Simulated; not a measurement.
**1T-SrBrI monolayer in a perpendicular field**

What dipole does a perpendicular field induce in the 1T-SrBrI monolayer, and does the gap follow? A positive field points along +c.

Calculated with an electronic-structure code; plane-wave DFT, r2SCAN-D4, built-in PAW, in the first sound run; inputs show where later runs differ.

## Step 1: Starting point

The cell holds 3 atoms: 1 I, 1 Sr and 1 Br. Cell: a = 4.390 Å, b = 4.390 Å, c = 38.590 Å, α = 90.0°, β = 90.0°, γ = 120.0°. Vacuum lies along c.

## Step 2: Relaxing the slab

The starting cell is a guess, so the in-plane lattice and the atoms are relaxed first, with the slab cut off from its images along the normal.

Input file input.yaml:

```yaml
crystal:
  lattice:
    - [4.390315, 0.0, 0.0]
    - [-2.1951575, 3.8021243206, 0.0]
    - [0.0, 0.0, 38.5904707205]
  atoms:
    - { symbol: I, position: [0.6666666667, 0.3333333333, 0.4508885141] }
    - { symbol: Sr, position: [0.0, 0.0, 0.5041143099] }
    - { symbol: Br, position: [0.3333333333, 0.6666666667, 0.5491114859] }
  periodic: [true, true, false]
kpoints:
  mp_grid: { grid: [12, 12, 1] }
hamiltonian:
  xc: r2scan
  dispersion: d4
scf:
  occupations: { method: fermi_dirac, width: 0.05 }
  convergence: { dr2_threshold: 1.0e-09 }
relax:
  f_tol: 0.004
  max_steps: 90
  cell: {}
output:
  write_potential: true
  write_density: true
  volumetric_format: npy
```

Run with:

```console
$ dft run input.yaml --threads 4 --pin off --max-ram 6144MiB --backend cpu --events-out ev --progress --plain --runs-dir out
```

Numbers of over 12 decimals in the logs are rounded to 6 here.

What it wrote:

```text
Warning: relax.cell: scf.convergence.dr2_threshold = 1e-9 eV is looser than the 1.5774771381e-10 eV advised for a relaxation that steers and ends on the stress (1e-10 eV for each atom of the cell: 3, times the square of relax.cell.stress_2d_tol = 0.05 N/m over 13.8 Å (the atoms' height at the walk's start and 5 Å past either face), 3.626e-2 GPa, over a crystal's default 0.05). What an SCF threshold leaves in a stress goes as its square root, and in the free energy as the threshold itself, and one threshold admits the most on a small cell: [figures from the program's tests cut] Set scf.convergence.dr2_threshold to 1.5774771381e-10 eV or tighter. [rest of the remark cut]
Engine: dft, x86_64-unknown-linux-gnu
Pseudopotentials: kind: paw
Pseudopotential: I, paw, valence charge 17, recommended cutoff 500 eV (meta_gga), I.paw
Pseudopotential: Sr, paw, valence charge 10, recommended cutoff 500 eV (meta_gga), Sr.paw
Pseudopotential: Br, paw, valence charge 7, recommended cutoff 500 eV (meta_gga), Br.paw
Functional definition: r2SCAN
  parameter k0 = 0.174
  parameter k1 = 0.065
  parameter a1 = 4.9479
  exchange = r2scan_x(k0 = k0, k1 = k1, a1 = a1)
  correlation = r2scan_c
Crystal: 3 atoms, lattice volume = 644.172 Å³
Basis set: ecut = 500 eV, 16137 PW (Γ), exchange–correlation on 144×144×1152 points (64 copies of the dense FFT grid, shifted against one another)
Bands: 21, of which v1, the nominal top of the filled ones, is band 17 counted from 1 (16 counted from 0)
Symmetry: 6 space group operations
Space group: P3m1 (ITA 156), of the structure as read, at distance tolerance 8.6e-5 Å
k-points: 19 of 144 (time reversal used)
Non-local potential: I, projectors of the file, l = 0: 2, l = 1: 2, l = 2: 2, l = 3: 2
Non-local potential: Sr, projectors of the file, l = 0: 3, l = 1: 2, l = 2: 2
Non-local potential: Br, projectors of the file, l = 0: 2, l = 1: 2, l = 2: 2
PAW form: soft (Blöchl's): semilocal exchange-correlation on the pseudo side does not see the compensation charge
PAW frozen core: I, regenerated for the run's functional (the file was generated under x = pbe(κ = 0.804, μ = 0.219515), c = pbe(β = 0.066725))
PAW frozen core: Sr, regenerated for the run's functional (the file was generated under x = pbe(κ = 0.804, μ = 0.219515), c = pbe(β = 0.066725))
PAW frozen core: Br, regenerated for the run's functional (the file was generated under x = pbe(κ = 0.804, μ = 0.219515), c = pbe(β = 0.066725))
PAW one-centre angular grid: I, 590 points (default); XC on 160 Gauss nodes
PAW one-centre angular grid: Sr, 302 points (default); XC on 160 Gauss nodes
PAW one-centre angular grid: Br, 302 points (default); XC on 160 Gauss nodes
Initial density: superposition of atomic densities (neutral atoms: chi_scale 0, normalization atom), corrected by the library's trained network
Initial wavefunctions: pseudopotential atomic-orbital guess
Functional: x = r2scan, c = r2scan; τ floored in thin density (d = 2e-4 eV/Å³)
SCF iter   1: F=—  HF=-13882.448350 eV  |F-HF|=—  |Δ(HF+E_count)|=         —  Δρ=1.04e-3  dr2=1.87e-2  dr2_τ=8.02e-3  ethr=1.77e-3  ⟨swp⟩=22.4  Hψ=4576  notcnv=0
preconditioner: auto → Resta (q_TF=auto, 1.671 Å⁻¹)  ε∞=1.4  [insulator: Δε(μ)=4.358 eV  Ē_g=8.899 eV  σ=0.050 eV  W_gap=1.00  n_scr=38 (ndim 8)  ℏωp=5.5 eV  f_vac=0.799  D(μ)=0.00/eV (n_scr^D=0)  ε∞_Penn≈1.4  vacuum switching on, ρ_ref=5.7e-3 e/Å³]
SCF iter   2: F=—  HF=-13882.489887 eV  |F-HF|=—  |Δ(HF+E_count)|=   4.15e-2  Δρ=5.71e-4  dr2=1.88e-3  dr2_τ=3.39e-4  ethr=5.50e-5  ⟨swp⟩=5.0  Hψ=1177  notcnv=0
SCF iter   3: F=—  HF=-13882.490332 eV  |F-HF|=—  |Δ(HF+E_count)|=   4.45e-4  Δρ=2.76e-4  dr2=3.88e-4  dr2_τ=4.20e-5  ethr=5.52e-6  ⟨swp⟩=2.6  Hψ=799  notcnv=0  defer=1
SCF iter   4: F=—  HF=-13882.490584 eV  |F-HF|=—  |Δ(HF+E_count)|=   2.52e-4  Δρ=1.16e-4  dr2=1.11e-4  dr2_τ=5.63e-6  ethr=1.14e-6  ⟨swp⟩=4.1  Hψ=867  notcnv=0
SCF iter   5: F=—  HF=-13882.490621 eV  |F-HF|=—  |Δ(HF+E_count)|=   3.68e-5  Δρ=3.11e-5  dr2=8.02e-6  dr2_τ=4.76e-7  ethr=3.28e-7  ⟨swp⟩=3.2  Hψ=888  notcnv=0
SCF iter   6: F=—  HF=-13882.490633 eV  |F-HF|=—  |Δ(HF+E_count)|=   1.18e-5  Δρ=6.22e-6  dr2=2.35e-7  dr2_τ=1.23e-8  ethr=2.36e-8  ⟨swp⟩=2.4  Hψ=627  notcnv=0
SCF iter   7: F=—  HF=-13882.490636 eV  |F-HF|=—  |Δ(HF+E_count)|=   3.07e-6  Δρ=1.78e-6  dr2=1.39e-8  dr2_τ=1.41e-9  ethr=6.90e-10  ⟨swp⟩=2.8  Hψ=820  notcnv=0
SCF iter   8: F=-13882.490636 eV  HF=-13882.490636 eV  |F-HF|=1.80e-9  |Δ(HF+E_count)|=   1.64e-8  Δρ=3.99e-7  dr2=8.79e-10  dr2_τ=9.92e-11  ethr=2.94e-12  ⟨swp⟩=12.1  Hψ=3960  notcnv=0
SCF 1 converged in 8 iterations: F = -13882.490636 eV  dr2 = 8.79e-10
  greatest PAW one-centre occupation: 0.999 electrons in one spin orbital (limit 2), on the I atom at site 0 (counted from 0), in its partial waves of l = 2
relax step   1: F+E_penalty+E_count = -13882.49063585 eV  Δ(F+E_penalty+E_count) = +0.000e0 eV  max|allowed force component| = 3.108e-1 eV/Å  Δτ_max = 0.0000 Å  P = +0.998 N/m  Ω = 644.172 Å³  fix = [c, alpha, beta]  reactions: c +0.000 N/m  (8 SCF iters, accepted)
Crystal: 3 atoms, lattice volume = 669.951 Å³
Basis set: ecut = 500 eV, 16995 PW (Γ), exchange–correlation on 144×144×1152 points (64 copies of the dense FFT grid, shifted against one another)
Initial density: handed on by an earlier stage of this run
Initial wavefunctions: those handed on with the density
iter 1 solved again at ethr=1.77e-4 eV; its pass at ethr=3.10e-3 eV (dr2=6.01e-2 eV) is discarded
SCF iter   1: F=—  HF=-13882.299051 eV  |F-HF|=—  |Δ(HF+E_count)|=         —  Δρ=1.70e-3  dr2=6.02e-2  dr2_τ=2.85e-1  ethr=1.77e-4  ⟨swp⟩=2.5  Hψ=3966  notcnv=0
preconditioner: auto → Resta (q_TF=auto, 1.660 Å⁻¹)  ε∞=1.4  [insulator: Δε(μ)=4.569 eV  Ē_g=8.764 eV  σ=0.050 eV  W_gap=1.00  n_scr=50 (ndim 8)  ℏωp=5.4 eV  f_vac=0.807  D(μ)=0.00/eV (n_scr^D=0)  ε∞_Penn≈1.4  vacuum switching on, ρ_ref=5.6e-3 e/Å³]
SCF iter   2: F=—  HF=-13882.560221 eV  |F-HF|=—  |Δ(HF+E_count)|=   2.61e-1  Δρ=8.24e-4  dr2=9.34e-3  dr2_τ=5.01e-4  ethr=1.77e-4  ⟨swp⟩=5.5  Hψ=1072  notcnv=0
SCF iter   3: F=—  HF=-13882.558497 eV  |F-HF|=—  |Δ(HF+E_count)|=   1.72e-3  Δρ=4.49e-4  dr2=1.14e-3  dr2_τ=1.98e-5  ethr=2.75e-5  ⟨swp⟩=3.5  Hψ=846  notcnv=0
SCF iter   4: F=—  HF=-13882.558735 eV  |F-HF|=—  |Δ(HF+E_count)|=   2.38e-4  Δρ=1.17e-4  dr2=3.15e-4  dr2_τ=6.11e-6  ethr=3.37e-6  ⟨swp⟩=2.6  Hψ=668  notcnv=0
SCF iter   5: F=—  HF=-13882.558707 eV  |F-HF|=—  |Δ(HF+E_count)|=   2.74e-5  Δρ=4.98e-5  dr2=3.26e-5  dr2_τ=1.13e-6  ethr=9.27e-7  ⟨swp⟩=3.2  Hψ=715  notcnv=0
[...]
SCF iter   7: F=—  HF=-13882.584425 eV  |F-HF|=—  |Δ(HF+E_count)|=   2.12e-8  Δρ=1.08e-6  dr2=5.52e-9  dr2_τ=3.92e-10  ethr=6.26e-10  ⟨swp⟩=3.1  Hψ=680  notcnv=0
SCF iter   8: F=-13882.584425 eV  HF=-13882.584425 eV  |F-HF|=8.20e-10  |Δ(HF+E_count)|=   1.40e-8  Δρ=2.22e-7  dr2=4.50e-10  dr2_τ=3.52e-11  ethr=2.94e-12  ⟨swp⟩=12.3  Hψ=3237  notcnv=0
SCF 3 converged in 8 iterations: F = -13882.584425 eV  dr2 = 4.50e-10
relax step   3: F+E_penalty+E_count = -13882.58442506 eV  Δ(F+E_penalty+E_count) = -2.571e-2 eV  max|allowed force component| = 1.144e-1 eV/Å  Δτ_max = 0.0464 Å  P = +0.741 N/m  Ω = 692.553 Å³  energy of the carried Pulay correction = -1.014e-3 eV  fix = [c, alpha, beta]  reactions: c +0.000 N/m  (8 SCF iters, accepted)
[...]
relax step   4: F+E_penalty+E_count = -13882.59954249 eV  Δ(F+E_penalty+E_count) = -1.512e-2 eV  max|allowed force component| = 4.239e-2 eV/Å  Δτ_max = 0.0326 Å  P = +0.122 N/m  Ω = 721.444 Å³  energy of the carried Pulay correction = -1.585e-3 eV  fix = [c, alpha, beta]  reactions: c +0.000 N/m  (8 SCF iters, accepted)
[...]
relax step   5: F+E_penalty+E_count = -13882.59994603 eV  Δ(F+E_penalty+E_count) = -4.035e-4 eV  max|allowed force component| = 2.207e-2 eV/Å  Δτ_max = 0.0075 Å  P = +0.001 N/m  Ω = 724.709 Å³  energy of the carried Pulay correction = -1.648e-3 eV  fix = [c, alpha, beta]  reactions: c +0.000 N/m  (7 SCF iters, accepted)
[...]
relax step   6: F+E_penalty+E_count = -13882.59997781 eV  Δ(F+E_penalty+E_count) = -3.178e-5 eV  max|allowed force component| = 6.506e-3 eV/Å  Δτ_max = 0.0032 Å  P = -0.005 N/m  Ω = 725.070 Å³  energy of the carried Pulay correction = -1.655e-3 eV  fix = [c, alpha, beta]  reactions: c -0.000 N/m  (6 SCF iters, accepted)
[...]
relax step   7: F+E_penalty+E_count = -13882.59998421 eV  Δ(F+E_penalty+E_count) = -6.399e-6 eV  max|allowed force component| = 1.199e-4 eV/Å  Δτ_max = 0.0009 Å  P = +0.000 N/m  Ω = 725.008 Å³  energy of the carried Pulay correction = -1.654e-3 eV  fix = [c, alpha, beta]  reactions: c +0.000 N/m  (5 SCF iters, accepted)
Initial wavefunctions: pseudopotential atomic-orbital guess (no wavefunctions were taken with the density)
iter 1 solved again at ethr=8.20e-6 eV; its pass at ethr=3.10e-3 eV (dr2=2.79e-3 eV) is discarded
SCF iter   1: F=—  HF=-13882.599898 eV  |F-HF|=—  |Δ(HF+E_count)|=         —  Δρ=8.60e-5  dr2=3.77e-6  dr2_τ=1.36e-5  ethr=8.20e-6  ⟨swp⟩=5.1  Hψ=5816  notcnv=0
eigensolver tolerance schedule: the retry pair's looser diagonalisation over-reported the residual by 739.32 of it (diagonalisation noise at an unbounded share of the residual, at the tolerance the schedule requests for it); recorded, not acted on — ethr = c·dr2/N_el stays at c = 1.0e-1
preconditioner: auto → Resta (q_TF=auto, 1.638 Å⁻¹)  ε∞=1.3  [insulator: Δε(μ)=5.007 eV  Ē_g=8.805 eV  σ=0.050 eV  W_gap=1.00  n_scr=62 (ndim 8)  ℏωp=5.2 eV  f_vac=0.811  D(μ)=0.00/eV (n_scr^D=0)  ε∞_Penn≈1.3  vacuum switching on, ρ_ref=5.6e-3 e/Å³]
SCF iter   2: F=—  HF=-13882.600795 eV  |F-HF|=—  |Δ(HF+E_count)|=   8.97e-4  Δρ=4.32e-5  dr2=9.22e-7  dr2_τ=1.57e-5  ethr=1.11e-8  ⟨swp⟩=4.6  Hψ=1241  notcnv=0
SCF iter   3: F=—  HF=-13882.601795 eV  |F-HF|=—  |Δ(HF+E_count)|=   1.00e-3  Δρ=1.01e-5  dr2=3.70e-7  dr2_τ=2.30e-7  ethr=2.71e-9  ⟨swp⟩=3.9  Hψ=1079  notcnv=0
SCF iter   4: F=—  HF=-13882.601906 eV  |F-HF|=—  |Δ(HF+E_count)|=   1.11e-4  Δρ=4.15e-6  dr2=5.60e-8  dr2_τ=3.33e-8  ethr=1.09e-9  ⟨swp⟩=3.6  Hψ=781  notcnv=0
SCF iter   5: F=—  HF=-13882.601936 eV  |F-HF|=—  |Δ(HF+E_count)|=   2.97e-5  Δρ=1.17e-6  dr2=9.47e-9  dr2_τ=1.96e-9  ethr=1.65e-10  ⟨swp⟩=3.8  Hψ=938  notcnv=0
SCF iter   6: F=—  HF=-13882.601939 eV  |F-HF|=—  |Δ(HF+E_count)|=   3.01e-6  Δρ=2.01e-7  dr2=1.60e-9  dr2_τ=3.18e-11  ethr=2.78e-11  ⟨swp⟩=3.5  Hψ=787  notcnv=0
SCF iter   7: F=-13882.601939 eV  HF=-13882.601939 eV  |F-HF|=2.51e-9  |Δ(HF+E_count)|=  4.26e-10  Δρ=1.19e-7  dr2=2.79e-10  dr2_τ=5.27e-12  ethr=2.94e-12  ⟨swp⟩=18.4  Hψ=3603  notcnv=0
SCF 8 converged in 7 iterations: F = -13882.601939 eV  dr2 = 2.79e-10
relax step   8: F+E_penalty+E_count = -13882.60193863 eV  Δ(F+E_penalty+E_count) = -1.954e-3 eV  max|allowed force component| = 2.642e-4 eV/Å  Δτ_max = 0.0000 Å  P = +0.004 N/m  Ω = 725.008 Å³  fix = [c, alpha, beta]  reactions: c +0.000 N/m  stress off target by 3.85e-3 N/m on what of the cell is left free  SCF on the basis re-selected at this cell (its energy is not comparable with the rows above)  (7 SCF iters)
basis re-selected at this cell: Δ(F+E_penalty+E_count) = -1.954e-3 eV, ΔP = +0.004 N/m vs the last step (what re-selecting the basis moved, of the pressure what is left beyond the Pulay correction that the steps carried, after the strain that the cell walked since its last selection, with what the two solves' SCF thresholds leave and, on support functions, any second-order correction that the steps lacked; it is no m [...]
WARN: The output density's exchange-correlation potential varies sharply where the density is thin. Do not read a vacuum level from v_tot or v_xc, or from such a field of the output density. On a cell that repeats whose density bears no net charge and no dipole along the vacuum's axis use v_es (v_loc + v_h of the components); under efield.dipole_correction with no amplitude use v_es + v_field, which holds any externa [...]
SCF converged after 7 iterations
Free energy (F): -13882.601939 eV
Harris-Foulkes:  -13882.601939 eV  (|F-HF|=2.51e-9)
Internal energy: -13882.601939 eV  (E = F + TS)
E sigma→0 (E₀):  -13882.601939 eV
Fermi energy:    -4.675433 eV
--- Per-component energies (eV) ---
  E_band       = -908.456969
  E_kinetic    = 567.900896
  E_local      = -47561.535427  (includes V_loc(G=0)·N_el)
  E_nonlocal   = 181.099679
  E_hartree    = 23397.087766
  E_xc         = -535.777991
  E_vxc        = -433.012862  (∫ρ·V_xc dr)
  E_paw        = -9825.208053  (= ΣΔE_a)
  E_vpaw       = -481.030092  (= ΣTr[D̂ρ^β])
  E_aug_tail   = -0.000032  (compensation charges beyond the density's cutoff)
  E_vtau       = 23.944850  (kinetic-family band-sum trace: ∫τ·v_τ [+ j·A + Jᵃ·Aᵃ] dr)
  E_ewald      = 19894.211745
  E_disp       = -0.149345  (pairwise vdW)
  E_core_change = -0.231177  (= ΣΔE_core)
  E_smearing   = -0.000000  (= −TS)
  E_closure    = -0.000000  (closes the sum)
  Σ components = -13882.601939   (vs F -13882.601939, Δ=0.00e0)
--- Forces (eV/Å), atoms counted from 1 ---
  atom   1  I     -0.00000000     0.00000000     0.00025414
  atom   2  Sr     0.00000000    -0.00000000    -0.00026782
  atom   3  Br     0.00000000    -0.00000000     0.00000282
  max |Σ_I F_I| component: 1.09e-5 eV/Å
--- 2D stress c σ (N/m, compression-positive) ---
        0.003854       0.000000       0.000000
        0.000000       0.003854      -0.000000
        0.000000      -0.000000       0.000000
  P = ½ c Tr σ = 0.0039 N/m
--- Band table (eV; the first three rows and the last of 19) ---
  k-point 0: bands = [... 13 lower, -8.6257, -7.5851, -7.1837, -7.1837, -1.9722 (-1.9722°), -1.2820, -1.2820, -1.0336]
  k-point 1: bands = [... 13 lower, -8.6238, -7.5738, -7.2817, -7.2103, -1.8284 (-1.8284°), -1.3962 (-1.3962°), -1.1981, -0.9243]
  k-point 2: bands = [... 13 lower, -8.6192, -7.6558, -7.4275, -7.2797, -1.7127 (-1.7127°), -1.3228 (-1.3228°), -0.9655, -0.7731]
  k-point 18: bands = [... 13 lower, -8.6133, -8.0093, -7.9234, -7.6625, -1.0850, -0.9903, -0.6807, 0.3643]
  ° read free of the cell's end (the report's vacuum.weakly_bound_levels)
--- Relaxed structure (7 steps of the walk, 7 accepted, 1 SCFs on fresh bases) ---
  F+E_penalty+E_count = -13882.60193863 eV   max|allowed force component| = 2.642e-4 eV/Å   (the final SCF, on the basis selected at the relaxed cell)
  cell:  # Å, volume = 725.0077 Å³
    - [4.657640, 0.0, 0]
    - [-2.328820, 4.033635, 0]
    - [0, 0, 38.5904707205]
  atoms:
    - { symbol: I, position: [0.666667, 0.333333, 0.456058] }
    - { symbol: Sr, position: [0, 0, 0.504577] }
    - { symbol: Br, position: [0.333333, 0.666667, 0.543480] }
```

It took 2.4 min on 4 threads of Intel Xeon Platinum 8175M at 2.50GHz (Skylake/Cascade Lake), shared host; peak memory 2.4 GiB; 9.1 min of CPU time.

Step by step:

```
step  energy less that of the first step (eV)  largest force component (eV/Å)  volume (Å³)
   1                                   0.0000                          0.3108       644.17
   2                                  -0.0681                          0.0964       669.95
   3                                  -0.0938                          0.1144       692.55
   4                                  -0.1089                          0.0424       721.44
   5                                  -0.1093                          0.0221       724.71
   6                                  -0.1093                          0.0065       725.07
   7                                  -0.1093                          0.0001       725.01
  8*                                  -0.1113                          0.0003       725.01
```

Relaxation steps marked * repeat the geometry before them on a plane-wave basis chosen anew for their cell, so energy and pressure can jump there.

The run keeps the 6 symmetry operations that it works with, so distortions that break them were not tested.

```
cell as run  before  after  change
      a (Å)   4.390  4.658  +6.1 %
      b (Å)   4.390  4.658  +6.1 %
```

The atoms that moved most (Å, along periodic axes as changes of fractional coordinates times the final cell, across vacuum about the mean position):

```
atom     dx     dy      dz  length
 Br3  0.000  0.000  -0.217   0.217
  I1  0.000  0.000   0.199   0.199
 Sr2  0.000  0.000   0.018   0.018
```

The relaxed structure:

```xyz
3
Lattice="4.6576 0.0000 0.0000 -2.3288 4.0336 0.0000 0.0000 0.0000 38.5905" Properties=species:S:1:pos:R:3
I     2.3288    1.3445   17.5995
Sr    0.0000    0.0000   19.4719
Br    0.0000    2.6891   20.9731
```

Numbers from this step:

```yaml
gap_on_the_k_mesh: 5.005 eV
```

The lattice constant a goes from 4.390 to 4.658 Å.

(Continued in part 2 of 5.)

[Logs are printed without paths, hosts, clocks, repeated set-up lines and the standing remarks that a program may print on its own settings, such as how far it seeks lower states.]

[Hosts, paths, dates, database ids (printed as entryN), source tags and the programs' standing remarks are cut or masked in the printed files.]

[Maps of the electrostatic potential energy from the program leave out the sawtooth potential of an applied field or a dipole correction, so their vacuum need not be flat; planar profiles and work functions include it.]
